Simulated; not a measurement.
# Simulated STM of Fe(110)-(rectangular two-atom cell)-Tl, longbridge site, part 3 of 4

Aim: Tersoff-Hamann images and vacuum spectra of Fe(110)-(rectangular two-atom cell)-Tl, longbridge site.

Plane-wave DFT, PBE-D3(BJ), built-in PAW (the session's first sound run).

So far, work function, upper face (eV): step 2 (relaxing the slab) 4.26; step 3 (band densities for the images) 4.28.

## (4) Another functional: hamiltonian.xc = "rpbe"

This step: plane-wave DFT, RPBE, built-in PAW; Tersoff-Hamann images, but for the change named below.

The geometry is kept and the functional is RPBE; other changes against the main runs: but for the change named below files and no dispersion term, which doesn't act on the electrons.

input.yaml

```yaml
crystal:
  lattice:
    - [4.058792924, 0.0, 0.0]
    - [0.0, 2.87, 0.0]
    - [0.0, 0.0, 25.5214158449]
  atoms:
    - { symbol: Fe, position: [0.0, 0.0, 0.3330536226], spin: 2.5 }
    - { symbol: Fe, position: [0.5, 0.5, 0.3330536226], spin: 2.5 }
    - { symbol: Fe, position: [0.0, 0.5, 0.4125710159], spin: 2.5 }
    - { symbol: Fe, position: [0.5, 0.0, 0.4125710159], spin: 2.5 }
    - { symbol: Fe, position: [0.0, 0.0, 0.4897082991], spin: 2.5 }
    - { symbol: Fe, position: [0.5, 0.5, 0.4905300852], spin: 2.5 }
    - { symbol: Fe, position: [0.0, 0.5, 0.5651261202], spin: 2.5 }
    - { symbol: Fe, position: [0.5, 0.0, 0.5679671867], spin: 2.5 }
    - { symbol: Tl, position: [0.0, 0.0, 0.6617781753] }
magnetization:
  spin_polarized: true
kpoints:
  mp_grid: { grid: [16, 20, 1] }
hamiltonian:
  xc: rpbe
scf:
  occupations: { method: fermi_dirac, width: 0.05 }
  convergence: { dr2_threshold: 1.0e-09 }
  n_extra_bands: 20
efield:
  axis: 3
  dipole_correction: true
  ramp_position: 0.97
  ramp_width: 0.06
output:
  band_densities: [{ e_range: [-0.4, 0] }, { e_range: [0, 0.4] }]
  write_potential: true
  write_density: true
  volumetric_format: npy
```

Started as:

```bash
dft run input.yaml --threads 4 --pin off --max-ram 12288MiB --backend cpu --events-out ev --progress --plain --runs-dir out
```

Numbers of over 12 decimals in the logs are rounded to 6 here.

The log of the run:

```text
[...]
Crystal: 9 atoms, lattice volume = 297.292 Å³
Basis set: ecut = 420 eV, 5809 PW (Γ)
Bands: 91, of which v1, the nominal top of the filled ones, is band 71 counted from 1 (70 counted from 0)
Symmetry: 4 space group operations
k-points: 99 of 320
[...]
Starting moments: Σ|m| = 20 μB on 8 of 9 sites
[...]
SCF iter   1: F=—  HF=-47336.326253 eV  |F-HF|=—  |Δ(HF+E_count)|=         —  Δρ=4.03e-2 (↑1.95e-2 ↓4.03e-2)  dr2=3.96e1  dr2_m=1.72e0  M=19.665 μB ∫|m|=19.918 μB  β_m=1.00  ethr=3.10e-3  p=0.000 e·Å  D=1.82e-6 V/Å  ΔV_dip=-0.00 eV  dr2_dipole=5.29e0  V_vac-E_F(+/−)=7.21/7.21 eV  ⟨swp⟩=9.4  Hψ=88275  notcnv=0  defer=89
[...]
SCF iter  18: F=-47338.517740 eV  HF=-47338.517740 eV  |F-HF|=2.76e-10  |Δ(HF+E_count)|=  8.08e-10  Δρ=1.92e-7 (↑1.76e-7 ↓1.92e-7)  dr2=4.10e-10  dr2_m=8.62e-12  M=19.871 μB ∫|m|=21.061 μB  ethr=1.00e-12  p=0.028 e·Å  D=1.73e-2 V/Å  ΔV_dip=-0.44 eV  dr2_dipole=9.81e-12  V_vac-E_F(+/−)=4.13/4.57 eV  ⟨swp⟩=11.4  Hψ=71237  notcnv=0
SCF 1 converged in 18 iterations: F = -47338.517740 eV  dr2 = 4.10e-10
[...]
SCF converged after 18 iterations
Magnetization: 19.8709 μB (80.4354 up, 60.5646 down)
Absolute magnetization: 21.0636 μB (∫|ρ↑−ρ↓|, with the PAW one-centre terms)
[...]
Per-site moments (μB) at R_I (Å): [(2.711927, 1.025266), (2.711373, 1.025266), (2.443822, 1.004911), (2.465639, 1.011915), (2.348965, 0.990341), (2.440174, 1.007464), (2.409561, 0.990341), (2.587828, 1.007464), (-0.022806, 1.177167)]
Free energy (F): -47338.517740 eV
[...]
Internal energy: -47338.446034 eV  (E = F + TS)
E sigma→0 (E₀):  -47338.481887 eV
Entropy (-TS):   -0.071705 eV (-7.967 meV/atom)
Fermi energy:    4.197633 eV
Dipole field:    D = 0.017271 V/Å  (p = 0.028376 e·Å, saw-weighted, corrected)
Work function:   Φ+ = 4.1323 eV   Φ− = 4.5731 eV
[...]
--- Band table (eV; the first three rows and the last of 198) ---
  k-point 0 ↑: bands = [... 67 lower, 2.9975, 3.0233, 3.0310, 3.1228, 3.1244, 3.2116, 3.3733, 3.3860, ... 16 higher]
  k-point 1 ↑: bands = [... 67 lower, 2.9864, 3.0190, 3.0264, 3.1185, 3.1384, 3.1719, 3.2130, 3.6489, ... 16 higher]
  k-point 2 ↑: bands = [... 67 lower, 2.9866, 2.9946, 3.0491, 3.1093, 3.1171, 3.1735, 3.2173, 3.5555, ... 16 higher]
  k-point 98 ↓: bands = [... 67 lower, 5.8301, 5.8705, 5.9026, 5.9207, 5.9334, 6.3086, 6.3087, 6.3489, ... 16 higher]
--- Band densities, each state counted as filled ---
  window                                       electrons  max residual (eV)  cut levels
  e_range: [-0.4, 0]                 2.740625 + 2.793750             4.5e-6           0
  e_range: [0, 0.4]                  0.821875 + 1.684375             1.1e-5           0
```

The job ended after 7.7 min (4 threads of Arm Neoverse V1, shared host; peak memory 4.9 GiB).

This step gave:

```
energy at zero smearing        : -47338.4819 eV
total moment                   : 19.87 μB
work function, upper face      : 4.132 eV
work function, lower face      : 4.573 eV
dipole along the normal        : 0.02838 e·Å
decay constant at -0.4 V       : 1.102 Å⁻¹
decay constant at +0.4 V       : 1.053 Å⁻¹
step between the vacuum levels : -0.4408 eV
```

Tip height over the top atom over a1 and a2. Constant current at the density 5.195e-05 e/Å^3, sample bias -0.4 V.

Ten even steps from '_' (3.30 Å) to '@' (3.64 Å):
```
@@@@@@@@@@%%####**++==----::::::::::----==++**####%%@@@@@@@@
@@@@@@@@%%%%##****++==--::::::..::::::--==++****##%%%%@@@@@@
@@@@@@@@%%%%##**++++==--::::......::::--==++++**##%%%%@@@@@@
@@@@@@%%%%####**++====--::..........::--====++**####%%%%@@@@
@@@@%%%%%%##****++==--::::..........::::--==++****##%%%%%%@@
%%%%%%%%####**++++==--::....______....::--==++++**####%%%%%%
%%%%%%######**++==----::..__________..::----==++**######%%%%
%%%%%%####****++==--::::..__________..::::--==++****####%%%%
%%%%######**++++==--::....__________....::--==++++**######%%
%%%%######**++++==--::....__________....::--==++++**######%%
%%%%######**++++==--::....__________....::--==++++**######%%
%%%%%%####****++==--::::..__________..::::--==++****####%%%%
%%%%%%######**++==----::..__________..::----==++**######%%%%
%%%%%%%%####**++++==--::....______....::--==++++**####%%%%%%
@@@@%%%%%%##****++==--::::..........::::--==++****##%%%%%%@@
@@@@@@%%%%####**++====--::..........::--====++**####%%%%@@@@
@@@@@@@@%%%%##**++++==--::::......::::--==++++**##%%%%@@@@@@
@@@@@@@@%%%%##****++==--::::::..::::::--==++****##%%%%@@@@@@
@@@@@@@@@@%%####**++==----::::::::::----==++**####%%@@@@@@@@
@@@@@@@@@@%%####**++==----::::::::::----==++**####%%@@@@@@@@
```
Columns: a1 from 0 to 0.967; rows upwards: a2 from 0 to 0.95.

Tip height over the top atom over a1 and a2. Constant current at the density 5.441e-05 e/Å^3, sample bias -0.4 V, tip polarisation 0.4 along the up spin.

Ten even steps from '_' (3.31 Å) to '@' (3.63 Å):
```
@@@@@@@@%%%%##****++==--::::......::::--==++****##%%%%@@@@@@
@@@@@@@@%%%%##****++==--::::......::::--==++****##%%%%@@@@@@
@@@@@@@@%%%%##**++====--::..........::--====++**##%%%%@@@@@@
@@@@@@%%%%####**++==----::..........::----==++**####%%%%@@@@
@@@@%%%%%%##****++==--::::....__....::::--==++****##%%%%%%@@
%%%%%%%%####**++++==--::....______....::--==++++**####%%%%%%
%%%%%%%%####**++==----::..__________..::----==++**####%%%%%%
%%%%%%####****++==--::::..__________..::::--==++****####%%%%
%%%%######****++==--::....__________....::--==++****######%%
%%%%######**++++==--::....__________....::--==++++**######%%
%%%%######****++==--::....__________....::--==++****######%%
%%%%%%####****++==--::::..__________..::::--==++****####%%%%
%%%%%%%%####**++==----::..__________..::----==++**####%%%%%%
%%%%%%%%####**++++==--::....______....::--==++++**####%%%%%%
@@@@%%%%%%##****++==--::::....__....::::--==++****##%%%%%%@@
@@@@@@%%%%####**++==----::..........::----==++**####%%%%@@@@
@@@@@@@@%%%%##**++====--::..........::--====++**##%%%%@@@@@@
@@@@@@@@%%%%##****++==--::::......::::--==++****##%%%%@@@@@@
@@@@@@@@%%%%##****++==--::::......::::--==++****##%%%%@@@@@@
@@@@@@@@@@%%####**++==--::::......::::--==++**####%%@@@@@@@@
```
Columns: a1 from 0 to 0.967; rows upwards: a2 from 0 to 0.95.

Tip height over the top atom over a1 and a2. Constant current at the density 4.955e-05 e/Å^3, sample bias +0.4 V.

Values in Å, 12 rows by 16 columns, each cell a mean:
```
3.61 3.60 3.58 3.55 3.52 3.48 3.44 3.42 3.41 3.43 3.46 3.50 3.53 3.57 3.59 3.61
3.60 3.59 3.57 3.54 3.51 3.47 3.43 3.41 3.41 3.42 3.45 3.49 3.53 3.56 3.58 3.60
3.59 3.58 3.56 3.53 3.49 3.46 3.42 3.40 3.39 3.41 3.44 3.47 3.51 3.54 3.57 3.58
3.57 3.56 3.54 3.51 3.48 3.44 3.41 3.38 3.38 3.39 3.42 3.46 3.49 3.53 3.55 3.57
3.56 3.55 3.53 3.50 3.47 3.43 3.39 3.37 3.36 3.38 3.41 3.45 3.48 3.51 3.54 3.55
3.55 3.54 3.52 3.49 3.46 3.42 3.39 3.36 3.36 3.37 3.40 3.44 3.48 3.51 3.53 3.54
3.55 3.54 3.52 3.50 3.46 3.42 3.39 3.37 3.36 3.38 3.41 3.44 3.48 3.51 3.53 3.55
3.56 3.55 3.54 3.51 3.47 3.43 3.40 3.38 3.37 3.39 3.42 3.45 3.49 3.52 3.55 3.56
3.58 3.57 3.55 3.52 3.49 3.45 3.41 3.39 3.38 3.40 3.43 3.47 3.50 3.54 3.56 3.57
3.59 3.59 3.57 3.54 3.50 3.47 3.43 3.41 3.40 3.42 3.45 3.48 3.52 3.55 3.58 3.59
3.61 3.60 3.58 3.55 3.51 3.48 3.44 3.42 3.41 3.43 3.46 3.49 3.53 3.56 3.59 3.60
3.61 3.60 3.58 3.56 3.52 3.48 3.45 3.42 3.42 3.43 3.46 3.50 3.54 3.57 3.59 3.61
```
Columns: a1 from 0 to 0.967; rows upwards: a2 from 0 to 0.95.

Tip height over the top atom over a1 and a2. Constant current at the density 5.267e-05 e/Å^3, sample bias +0.4 V, tip polarisation 0.4 along the up spin.

Ten even steps from '_' (3.35 Å) to '@' (3.61 Å):
```
@@@@@@@@%%%%####**++==--::::::..::::::--==++**####%%%%@@@@@@
@@@@@@@@%%%%##****++==--::::......::::--==++****##%%%%@@@@@@
@@@@@@@@%%%%##**++====--::::......::::--====++**##%%%%@@@@@@
@@@@@@%%%%####**++==----::..........::----==++**####%%%%@@@@
@@%%%%%%####****++==--::::..........::::--==++****####%%%%%%
%%%%%%%%####**++====--::....______....::--====++**####%%%%%%
%%%%%%####****++==--::::..__________..::::--==++****####%%%%
%%########**++++==--::....__________....::--==++++**########
########****++====--::....__________....::--====++****######
########****++====--::..______________..::--====++****######
########****++====--::....__________....::--====++****######
%%########**++++==--::....__________....::--==++++**########
%%%%%%####****++==--::::..__________..::::--==++****####%%%%
%%%%%%%%####**++====--::....______....::--====++**####%%%%%%
@@%%%%%%####****++==--::::..........::::--==++****####%%%%%%
@@@@@@%%%%####**++==----::..........::----==++**####%%%%@@@@
@@@@@@@@%%%%##**++====--::::......::::--====++**##%%%%@@@@@@
@@@@@@@@%%%%##****++==--::::......::::--==++****##%%%%@@@@@@
@@@@@@@@%%%%####**++==--::::::..::::::--==++**####%%%%@@@@@@
@@@@@@@@@@%%####**++==--::::::..::::::--==++**####%%@@@@@@@@
```
Columns: a1 from 0 to 0.967; rows upwards: a2 from 0 to 0.95.

Site moment by atom:

| atom | site moment (μB) |
| --- | --- |
| Fe1 | 2.71 |
| Fe2 | 2.71 |
| Fe3 | 2.44 |
| Fe4 | 2.47 |
| Fe5 | 2.35 |
| Fe6 | 2.44 |
| Fe7 | 2.41 |
| Fe8 | 2.59 |
| Tl9 | -0.02 |

The work function comes to 4.13 eV, -0.15 eV from the first level.

(Part 3 of 4 ends here.)

[Logs are printed without paths, hosts, clocks, repeated set-up lines and the standing remarks that a program may print on its own settings, such as how far it seeks lower states.]

[Hosts, paths, dates, database ids (printed as entryN), source tags and the programs' standing remarks are cut or masked in the printed files.]
